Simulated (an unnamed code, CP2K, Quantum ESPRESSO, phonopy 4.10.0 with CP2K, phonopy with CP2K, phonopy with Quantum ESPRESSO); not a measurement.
# SiTe2 (P-6m2): what a setting does to phonons from forces, part 2 of 3

Aim: how the phonons of SiTe2 (P-6m2) from displaced cells move with one setting.

Quantum ESPRESSO 7.5; DFT LDA, plane waves, GBRV ultrasoft pseudopotentials (first level; the others are named where they enter).

So far, highest optical zone-centre mode (no LO-TO term) (cm⁻¹): step 5 (force constants by phonopy, Quantum ESPRESSO LDA (own cell)) 190; step 7 (from forces to phonons, shift 0.02 Å, LDA, phonopy 4.10.0 with CP2K) 175.

## (9) Forces on displaced atoms, shift 0.001 Å

Level of this step: DFT LDA, Gaussian and plane waves, DZVP-MOLOPT-SR-GTH basis, GTH pseudopotentials (CP2K).

Input file forces.py:

```python
import os
import numpy as np
from ase.io import read, write
from ase.units import Rydberg
from ase.calculators.cp2k import CP2K
from glob import glob

INP = '''&FORCE_EVAL
 &DFT
  &XC
   &XC_FUNCTIONAL PADE
   &END
  &END
  &MGRID
   REL_CUTOFF 60
  &END
  &QS
   EPS_DEFAULT 1E-12
  &END
  &KPOINTS
   SCHEME MONKHORST-PACK 15 15 1
   GAMMA_CENTERED T
  &END
  &SCF
   EPS_SCF 2E-8
   SCF_GUESS ATOMIC
   ADDED_MOS 8
   &DIAGONALIZATION
   &END
   &MIXING
    METHOD BROYDEN_MIXING
    ALPHA 0.2
    NBUFFER 10
   &END
   &SMEAR
    METHOD FERMI_DIRAC
    ELECTRONIC_TEMPERATURE 1160
   &END
  &END
 &END
&END'''

def calculator(label):
    return CP2K(command='mpirun -n 4 cp2k.psmp -s', label=label, xc=None, basis_set='DZVP-MOLOPT-SR-GTH', basis_set_file='BASIS_MOLOPT',
                potential_file='GTH_POTENTIALS', pseudo_potential='GTH-PADE', cutoff=800 * Rydberg, max_scf=200,
                stress_tensor=False, print_level='MEDIUM', inp=INP)

forces = []
for name in sorted(glob('POSCAR-*')):
    atoms = read(name, format='vasp')
    atoms.calc = calculator(name.replace('POSCAR', 'disp'))
    forces.append(atoms.get_forces())
    print(name, 'energy', round(atoms.get_potential_energy(), 6), 'eV  largest force', round(float(abs(forces[-1]).max()), 5), 'eV/A', flush=True)
    atoms.calc.close()
np.save('forces.npy', np.array(forces))
```

Input file POSCAR:

```
Si Te
 1.0000000000000000
     3.4981782068329856    0.0000000000000000    0.0000000000000000
    -1.7490891034164928    3.0295111940824602    0.0000000000000000
     0.0000000000000000    0.0000000000000000   20.0000000000000000
 Si  Te 
   1   2
Direct
  0.3333333333333334  0.6666666666666666  0.5000000000000000
  0.6666666666666666  0.3333333333333334  0.5945152000000000
  0.6666666666666666  0.3333333333333334  0.4054848000000000
```

Input file displace.py:

```python
import phonopy
from phonopy.interface.calculator import read_crystal_structure, write_supercells_with_displacements

cell, info = read_crystal_structure('POSCAR', interface_mode='vasp')
ph = phonopy.Phonopy(cell, supercell_matrix=[1, 1, 1], primitive_matrix='P')
ph.generate_displacements(distance=0.001, is_diagonal=False)
write_supercells_with_displacements('vasp', ph.supercell, ph.supercells_with_displacements)
ph.save('phonopy_disp.yaml')
print(len(ph.supercells_with_displacements), 'displaced supercells of', len(ph.supercell), 'atoms')
```

Started as:

```bash
$ python displace.py
$ python forces.py
```

The log of the run:

```text
POSCAR-001 energy -554.758923 eV  largest force 0.00246 eV/A
POSCAR-002 energy -554.758922 eV  largest force 0.00386 eV/A
POSCAR-003 energy -554.758923 eV  largest force 0.00243 eV/A
POSCAR-004 energy -554.758924 eV  largest force 0.00154 eV/A
POSCAR-005 energy -554.758919 eV  largest force 0.00641 eV/A
```

The largest force components lie between 0.0015 and 0.0064 eV/Å; forces this small want a tight SCF.

## (10) From forces to phonons, shift 0.001 Å

Input file phonons.py:

```python
import numpy as np
import phonopy

ph = phonopy.load('phonopy_disp.yaml', produce_fc=False, is_nac=False)
f = np.load('forces.npy')
ph.forces = f - f.mean(axis=1, keepdims=True)
ph.produce_force_constants()
ph.symmetrize_force_constants()
ph.run_qpoints([[0, 0, 0]])
print('THz', np.round(ph.qpoints.frequencies[0], 3))
ph.set_irreps([0, 0, 0], degeneracy_tolerance=0.05)
ph.show_irreps()
```

Started as:

```bash
$ python phonons.py
```

The log of the run:

```text
THz [-0.    -0.    -0.     1.78   1.78   3.534  4.874  4.874  5.255]

-------------------------------
  Irreducible representations
-------------------------------
q-point: [0. 0. 0.]
Point group: -6m2
Point group at q-point: -6m2

Original rotation matrices:

     1         2         3         4         5         6
 --------  --------  --------  --------  --------  --------
  1  0  0  -1  1  0   0 -1  0   1  0  0  -1  1  0   0 -1  0
  0  1  0  -1  0  0   1 -1  0   0  1  0  -1  0  0   1 -1  0
  0  0  1   0  0 -1   0  0  1   0  0 -1   0  0  1   0  0 -1

     7         8         9        10        11        12
 --------  --------  --------  --------  --------  --------
[...]
Transformation matrix:

 1.000  0.000  0.000
 0.000  1.000  0.000
 0.000  0.000  1.000

Rotation matrices after transformation matrix:

     E        S3        C3        sgh       C3        S3
 --------  --------  --------  --------  --------  --------
[...]
C'2       sgv       C'2       sgv       C'2       sgv
 --------  --------  --------  --------  --------  --------
[...]
-1  0  0   1 -1  0   0  1  0  -1  0  0   1 -1  0   0  1  0
  0  0 -1   0  0  1   0  0 -1   0  0  1   0  0 -1   0  0  1

Character table:

  1 (  -0.000): Not found. Try adjusting tolerance value in IRREPS.
    ( 3,   0.0) ( 2, 180.0) ( 0,   0.0) ( 1,   0.0) ( 0,   0.0) ( 2, 180.0)
    ( 1, 180.0) ( 1,   0.0) ( 1, 180.0) ( 1,   0.0) ( 1, 180.0) ( 1,   0.0)

  4 (   1.780): E''
    ( 2,   0.0) ( 1,   0.0) ( 1, 180.0) ( 2, 180.0) ( 1, 180.0) ( 1,   0.0)
[...]
6 (   3.534): A1'
[...]
7 (   4.874): E'
[...]
9 (   5.255): A2''
    ( 1,   0.0) ( 1, 180.0) ( 1,   0.0) ( 1, 180.0) ( 1,   0.0) ( 1, 180.0)
    ( 1, 180.0) ( 1,   0.0) ( 1, 180.0) ( 1,   0.0) ( 1, 180.0) ( 1,   0.0)
```

The highest optical mode goes from 190 cm⁻¹ in the first run to 175 cm⁻¹ in the same cell.

## (11) The two compared: Quantum ESPRESSO LDA GBRV ultrasoft 40 (own cell) and CP2K LDA DZVP-MOLOPT-SR-GTH 800, shift 0.001 A

Modes are paired by rank here, not by symmetry.

Numbers from this step:

| Item | Value |
| --- | --- |
| root-mean-square difference | 6.22 cm⁻¹ |
| largest difference | 14.38 cm⁻¹ |

Mode numbers are those of the first run; the acoustic modes at Γ are left out. Frequencies side by side, by row:

```
q (reciprocal lattice)  mode  Quantum ESPRESSO LDA GBRV ultrasoft 40 (own cell) (cm⁻¹)  CP2K LDA DZVP-MOLOPT-SR-GTH 800, shift 0.001 A (cm⁻¹)
                 0 0 0     4                                                     59.92                                                  59.38
                 0 0 0     5                                                     59.92                                                  59.38
                 0 0 0     6                                                     120.2                                                  117.9
                 0 0 0     7                                                     165.7                                                  162.6
                 0 0 0     8                                                     165.7                                                  162.6
                 0 0 0     9                                                     189.7                                                  175.3
```

The largest difference on the solved modes is 14.4 cm⁻¹, 7.6 % of the first level's highest frequency, between 190 and 175 cm⁻¹ as paired by rank.

## (12) Forces on displaced atoms, shift 0.005 Å

forces.py is that of step 9.

POSCAR is that of step 9.

displace.py: that of step 9 with these lines changed.

```diff
@@ -5,3 +5,3 @@
 ph = phonopy.Phonopy(cell, supercell_matrix=[1, 1, 1], primitive_matrix='P')
-ph.generate_displacements(distance=0.001, is_diagonal=False)
+ph.generate_displacements(distance=0.005, is_diagonal=False)
 write_supercells_with_displacements('vasp', ph.supercell, ph.supercells_with_displacements)
```

Started as:

```bash
$ python displace.py
$ python forces.py
```

The log of the run:

```text
POSCAR-001 energy -554.758893 eV  largest force 0.0123 eV/A
POSCAR-002 energy -554.758888 eV  largest force 0.0143 eV/A
POSCAR-003 energy -554.758906 eV  largest force 0.00721 eV/A
POSCAR-004 energy -554.758886 eV  largest force 0.01735 eV/A
POSCAR-005 energy -554.758862 eV  largest force 0.02241 eV/A
```

The largest force components lie between 0.0072 and 0.022 eV/Å.

## (13) Force constants by phonopy, shift 0.005 Å

phonons.py is that of step 10.

Started as:

```bash
$ python phonons.py
```

The log of the run:

```text
THz [-0.    -0.    -0.     1.78   1.78   3.534  4.874  4.874  5.255]

-------------------------------
  Irreducible representations
-------------------------------
q-point: [0. 0. 0.]
Point group: -6m2
Point group at q-point: -6m2

Original rotation matrices:

     1         2         3         4         5         6
 --------  --------  --------  --------  --------  --------
  1  0  0  -1  1  0   0 -1  0   1  0  0  -1  1  0   0 -1  0
  0  1  0  -1  0  0   1 -1  0   0  1  0  -1  0  0   1 -1  0
  0  0  1   0  0 -1   0  0  1   0  0 -1   0  0  1   0  0 -1

     7         8         9        10        11        12
 --------  --------  --------  --------  --------  --------
[...]
Transformation matrix:

 1.000  0.000  0.000
 0.000  1.000  0.000
 0.000  0.000  1.000

Rotation matrices after transformation matrix:

     E        S3        C3        sgh       C3        S3
 --------  --------  --------  --------  --------  --------
[...]
C'2       sgv       C'2       sgv       C'2       sgv
 --------  --------  --------  --------  --------  --------
[...]
-1  0  0   1 -1  0   0  1  0  -1  0  0   1 -1  0   0  1  0
  0  0 -1   0  0  1   0  0 -1   0  0  1   0  0 -1   0  0  1

Character table:

  1 (  -0.000): Not found. Try adjusting tolerance value in IRREPS.
    ( 3,   0.0) ( 2, 180.0) ( 0,   0.0) ( 1,   0.0) ( 0,   0.0) ( 2, 180.0)
    ( 1, 180.0) ( 1,   0.0) ( 1, 180.0) ( 1,   0.0) ( 1, 180.0) ( 1,   0.0)

  4 (   1.780): E''
    ( 2,   0.0) ( 1,   0.0) ( 1, 180.0) ( 2, 180.0) ( 1, 180.0) ( 1,   0.0)
[...]
6 (   3.534): A1'
[...]
7 (   4.874): E'
[...]
9 (   5.255): A2''
    ( 1,   0.0) ( 1, 180.0) ( 1,   0.0) ( 1, 180.0) ( 1,   0.0) ( 1, 180.0)
    ( 1, 180.0) ( 1,   0.0) ( 1, 180.0) ( 1,   0.0) ( 1, 180.0) ( 1,   0.0)
```

The highest optical mode goes from 190 cm⁻¹ in the first run to 175 cm⁻¹ in the same cell.

## (14) Side by side: Quantum ESPRESSO LDA GBRV ultrasoft 40 (own cell) and CP2K LDA DZVP-MOLOPT-SR-GTH 800, shift 0.005 A

Modes are paired by rank here, not by symmetry.

Worked out from the results:

- largest difference: 14.39 cm⁻¹

Mode numbers are those of the first run; the acoustic modes at Γ are left out. Frequencies side by side, by row:

```
q (reciprocal lattice)  mode  Quantum ESPRESSO LDA GBRV ultrasoft 40 (own cell) (cm⁻¹)  CP2K LDA DZVP-MOLOPT-SR-GTH 800, shift 0.005 A (cm⁻¹)
                 0 0 0     4                                                     59.92                                                  59.38
                 0 0 0     5                                                     59.92                                                  59.38
                 0 0 0     6                                                     120.2                                                  117.9
                 0 0 0     7                                                     165.7                                                  162.6
                 0 0 0     8                                                     165.7                                                  162.6
                 0 0 0     9                                                     189.7                                                  175.3
```

The largest difference on the solved modes is 14.4 cm⁻¹, 7.6 % of the first level's highest frequency, between 190 and 175 cm⁻¹ as paired by rank.

## (15) Forces on displaced atoms, shift 0.05 Å

forces.py is that of step 12.

POSCAR is that of step 12.

displace.py: that of step 12 with these lines changed.

```diff
@@ -5,3 +5,3 @@
 ph = phonopy.Phonopy(cell, supercell_matrix=[1, 1, 1], primitive_matrix='P')
-ph.generate_displacements(distance=0.005, is_diagonal=False)
+ph.generate_displacements(distance=0.05, is_diagonal=False)
 write_supercells_with_displacements('vasp', ph.supercell, ph.supercells_with_displacements)
```

Started as:

```bash
$ python displace.py
$ python forces.py
```

The log of the run:

```text
POSCAR-001 energy -554.755831 eV  largest force 0.12444 eV/A
POSCAR-002 energy -554.75535 eV  largest force 0.14293 eV/A
POSCAR-003 energy -554.75712 eV  largest force 0.07222 eV/A
POSCAR-004 energy -554.754223 eV  largest force 0.18787 eV/A
POSCAR-005 energy -554.753631 eV  largest force 0.21412 eV/A
```

The largest force components lie between 0.072 and 0.21 eV/Å.

## (16) From forces to phonons, shift 0.05 Å

phonons.py is that of step 13.

Started as:

```bash
$ python phonons.py
```

The log of the run:

```text
THz [-0.    -0.     0.     1.78   1.78   3.559  4.897  4.897  5.254]

-------------------------------
  Irreducible representations
-------------------------------
q-point: [0. 0. 0.]
Point group: -6m2
Point group at q-point: -6m2

Original rotation matrices:

     1         2         3         4         5         6
 --------  --------  --------  --------  --------  --------
  1  0  0  -1  1  0   0 -1  0   1  0  0  -1  1  0   0 -1  0
  0  1  0  -1  0  0   1 -1  0   0  1  0  -1  0  0   1 -1  0
  0  0  1   0  0 -1   0  0  1   0  0 -1   0  0  1   0  0 -1

     7         8         9        10        11        12
 --------  --------  --------  --------  --------  --------
[...]
Transformation matrix:

 1.000  0.000  0.000
 0.000  1.000  0.000
 0.000  0.000  1.000

Rotation matrices after transformation matrix:

     E        S3        C3        sgh       C3        S3
 --------  --------  --------  --------  --------  --------
[...]
C'2       sgv       C'2       sgv       C'2       sgv
 --------  --------  --------  --------  --------  --------
[...]
-1  0  0   1 -1  0   0  1  0  -1  0  0   1 -1  0   0  1  0
  0  0 -1   0  0  1   0  0 -1   0  0  1   0  0 -1   0  0  1

Character table:

  1 (  -0.000): Not found. Try adjusting tolerance value in IRREPS.
    ( 3,   0.0) ( 2, 180.0) ( 0,   0.0) ( 1,   0.0) ( 0,   0.0) ( 2, 180.0)
    ( 1, 180.0) ( 1,   0.0) ( 1, 180.0) ( 1,   0.0) ( 1, 180.0) ( 1,   0.0)

  4 (   1.780): E''
    ( 2,   0.0) ( 1,   0.0) ( 1, 180.0) ( 2, 180.0) ( 1, 180.0) ( 1,   0.0)
[...]
6 (   3.559): A1'
[...]
7 (   4.897): E'
[...]
9 (   5.254): A2''
    ( 1,   0.0) ( 1, 180.0) ( 1,   0.0) ( 1, 180.0) ( 1,   0.0) ( 1, 180.0)
    ( 1, 180.0) ( 1,   0.0) ( 1, 180.0) ( 1,   0.0) ( 1, 180.0) ( 1,   0.0)
```

The highest optical mode goes from 190 cm⁻¹ in the first run to 175 cm⁻¹ in the same cell.

## (17) The two compared: Quantum ESPRESSO LDA GBRV ultrasoft 40 (own cell) and CP2K LDA DZVP-MOLOPT-SR-GTH 800, shift 0.05 A

Modes are paired by rank here, not by symmetry.

Worked out from the results:

```yaml
root_mean_square_difference: 6.08 cm⁻¹
largest_difference: 14.42 cm⁻¹
```

Mode numbers are those of the first run; the acoustic modes at Γ are left out. Frequencies side by side, by row:

```
q (reciprocal lattice)  mode  Quantum ESPRESSO LDA GBRV ultrasoft 40 (own cell) (cm⁻¹)  CP2K LDA DZVP-MOLOPT-SR-GTH 800, shift 0.05 A (cm⁻¹)
                 0 0 0     4                                                     59.92                                                 59.38
                 0 0 0     5                                                     59.92                                                 59.38
                 0 0 0     6                                                     120.2                                                 118.7
                 0 0 0     7                                                     165.7                                                 163.3
                 0 0 0     8                                                     165.7                                                 163.3
                 0 0 0     9                                                     189.7                                                 175.3
```

The largest difference on the solved modes is 14.4 cm⁻¹, 7.6 % of the first level's highest frequency, between 190 and 175 cm⁻¹ as paired by rank.

## (18) Displaced cells, shift 0.1 Å

forces.py is that of step 15.

POSCAR is that of step 15.

displace.py: that of step 15 with these lines changed.

```diff
@@ -5,3 +5,3 @@
 ph = phonopy.Phonopy(cell, supercell_matrix=[1, 1, 1], primitive_matrix='P')
-ph.generate_displacements(distance=0.05, is_diagonal=False)
+ph.generate_displacements(distance=0.1, is_diagonal=False)
 write_supercells_with_displacements('vasp', ph.supercell, ph.supercells_with_displacements)
```

Started as:

```bash
$ python displace.py
$ python forces.py
```

The log of the run:

```text
POSCAR-001 energy -554.746353 eV  largest force 0.25627 eV/A
POSCAR-002 energy -554.744623 eV  largest force 0.28656 eV/A
POSCAR-003 energy -554.75169 eV  largest force 0.14513 eV/A
POSCAR-004 energy -554.740365 eV  largest force 0.36408 eV/A
POSCAR-005 energy -554.736846 eV  largest force 0.46595 eV/A
```

The largest force components lie between 0.15 and 0.47 eV/Å.

## (19) From forces to phonons, shift 0.1 Å

phonons.py is that of step 16.

Started as:

```bash
$ python phonons.py
```

The log of the run:

```text
THz [-0.     0.     0.     1.78   1.78   3.623  4.954  4.954  5.27 ]

-------------------------------
  Irreducible representations
-------------------------------
q-point: [0. 0. 0.]
Point group: -6m2
Point group at q-point: -6m2

Original rotation matrices:

     1         2         3         4         5         6
 --------  --------  --------  --------  --------  --------
  1  0  0  -1  1  0   0 -1  0   1  0  0  -1  1  0   0 -1  0
  0  1  0  -1  0  0   1 -1  0   0  1  0  -1  0  0   1 -1  0
  0  0  1   0  0 -1   0  0  1   0  0 -1   0  0  1   0  0 -1

     7         8         9        10        11        12
 --------  --------  --------  --------  --------  --------
[...]
Transformation matrix:

 1.000  0.000  0.000
 0.000  1.000  0.000
 0.000  0.000  1.000

Rotation matrices after transformation matrix:

     E        S3        C3        sgh       C3        S3
 --------  --------  --------  --------  --------  --------
[...]
C'2       sgv       C'2       sgv       C'2       sgv
 --------  --------  --------  --------  --------  --------
[...]
-1  0  0   1 -1  0   0  1  0  -1  0  0   1 -1  0   0  1  0
  0  0 -1   0  0  1   0  0 -1   0  0  1   0  0 -1   0  0  1

Character table:

  1 (   0.000): Not found. Try adjusting tolerance value in IRREPS.
    ( 3,   0.0) ( 2, 180.0) ( 0,   0.0) ( 1,   0.0) ( 0,   0.0) ( 2, 180.0)
    ( 1, 180.0) ( 1,   0.0) ( 1, 180.0) ( 1,   0.0) ( 1, 180.0) ( 1,   0.0)

  4 (   1.780): E''
    ( 2,   0.0) ( 1,   0.0) ( 1, 180.0) ( 2, 180.0) ( 1, 180.0) ( 1,   0.0)
[...]
6 (   3.623): A1'
[...]
7 (   4.954): E'
[...]
9 (   5.270): A2''
    ( 1,   0.0) ( 1, 180.0) ( 1,   0.0) ( 1, 180.0) ( 1,   0.0) ( 1, 180.0)
    ( 1, 180.0) ( 1,   0.0) ( 1, 180.0) ( 1,   0.0) ( 1, 180.0) ( 1,   0.0)
```

The highest optical mode goes from 190 cm⁻¹ in the first run to 176 cm⁻¹ in the same cell.

## (20) Side by side: Quantum ESPRESSO LDA GBRV ultrasoft 40 (own cell) and CP2K LDA DZVP-MOLOPT-SR-GTH 800, shift 0.1 A

Modes are paired by rank here, not by symmetry.

Worked out from the results:

* root-mean-square difference: 5.69 cm⁻¹
* largest difference: 13.88 cm⁻¹

Mode numbers are those of the first run; the acoustic modes at Γ are left out. Frequencies side by side, by row:

```
q (reciprocal lattice)  mode  Quantum ESPRESSO LDA GBRV ultrasoft 40 (own cell) (cm⁻¹)  CP2K LDA DZVP-MOLOPT-SR-GTH 800, shift 0.1 A (cm⁻¹)
                 0 0 0     4                                                     59.92                                                59.37
                 0 0 0     5                                                     59.92                                                59.37
                 0 0 0     6                                                     120.2                                                120.8
                 0 0 0     7                                                     165.7                                                165.2
                 0 0 0     8                                                     165.7                                                165.2
                 0 0 0     9                                                     189.7                                                175.8
```

The largest difference on the solved modes is 13.9 cm⁻¹, 7.3 % of the first level's highest frequency, between 190 and 176 cm⁻¹ as paired by rank.

## (21) Forces on displaced atoms, shift 0.2 Å

forces.py is that of step 18.

POSCAR is that of step 18.

displace.py: that of step 18 with these lines changed.

```diff
@@ -5,3 +5,3 @@
 ph = phonopy.Phonopy(cell, supercell_matrix=[1, 1, 1], primitive_matrix='P')
-ph.generate_displacements(distance=0.1, is_diagonal=False)
+ph.generate_displacements(distance=0.2, is_diagonal=False)
 write_supercells_with_displacements('vasp', ph.supercell, ph.supercells_with_displacements)
```

Started as:

```bash
$ python displace.py
$ python forces.py
```

The log of the run:

```text
POSCAR-001 energy -554.706449 eV  largest force 0.54698 eV/A
POSCAR-002 energy -554.699943 eV  largest force 0.63303 eV/A
POSCAR-003 energy -554.729774 eV  largest force 0.29369 eV/A
POSCAR-004 energy -554.688485 eV  largest force 0.65708 eV/A
POSCAR-005 energy -554.65866 eV  largest force 1.12436 eV/A
```

The largest force components lie between 0.29 and 1.1 eV/Å.

[end of part 2 of 3]

[Host names and launcher messages were left out of these logs when they were recorded.]

[Logs are printed without paths, hosts, clocks, repeated set-up lines and the standing remarks that a program may print on its own settings, such as how far it seeks lower states.]

[Hosts, paths, dates, database ids (printed as entryN), source tags and the programs' standing remarks are cut or masked in the printed files.]
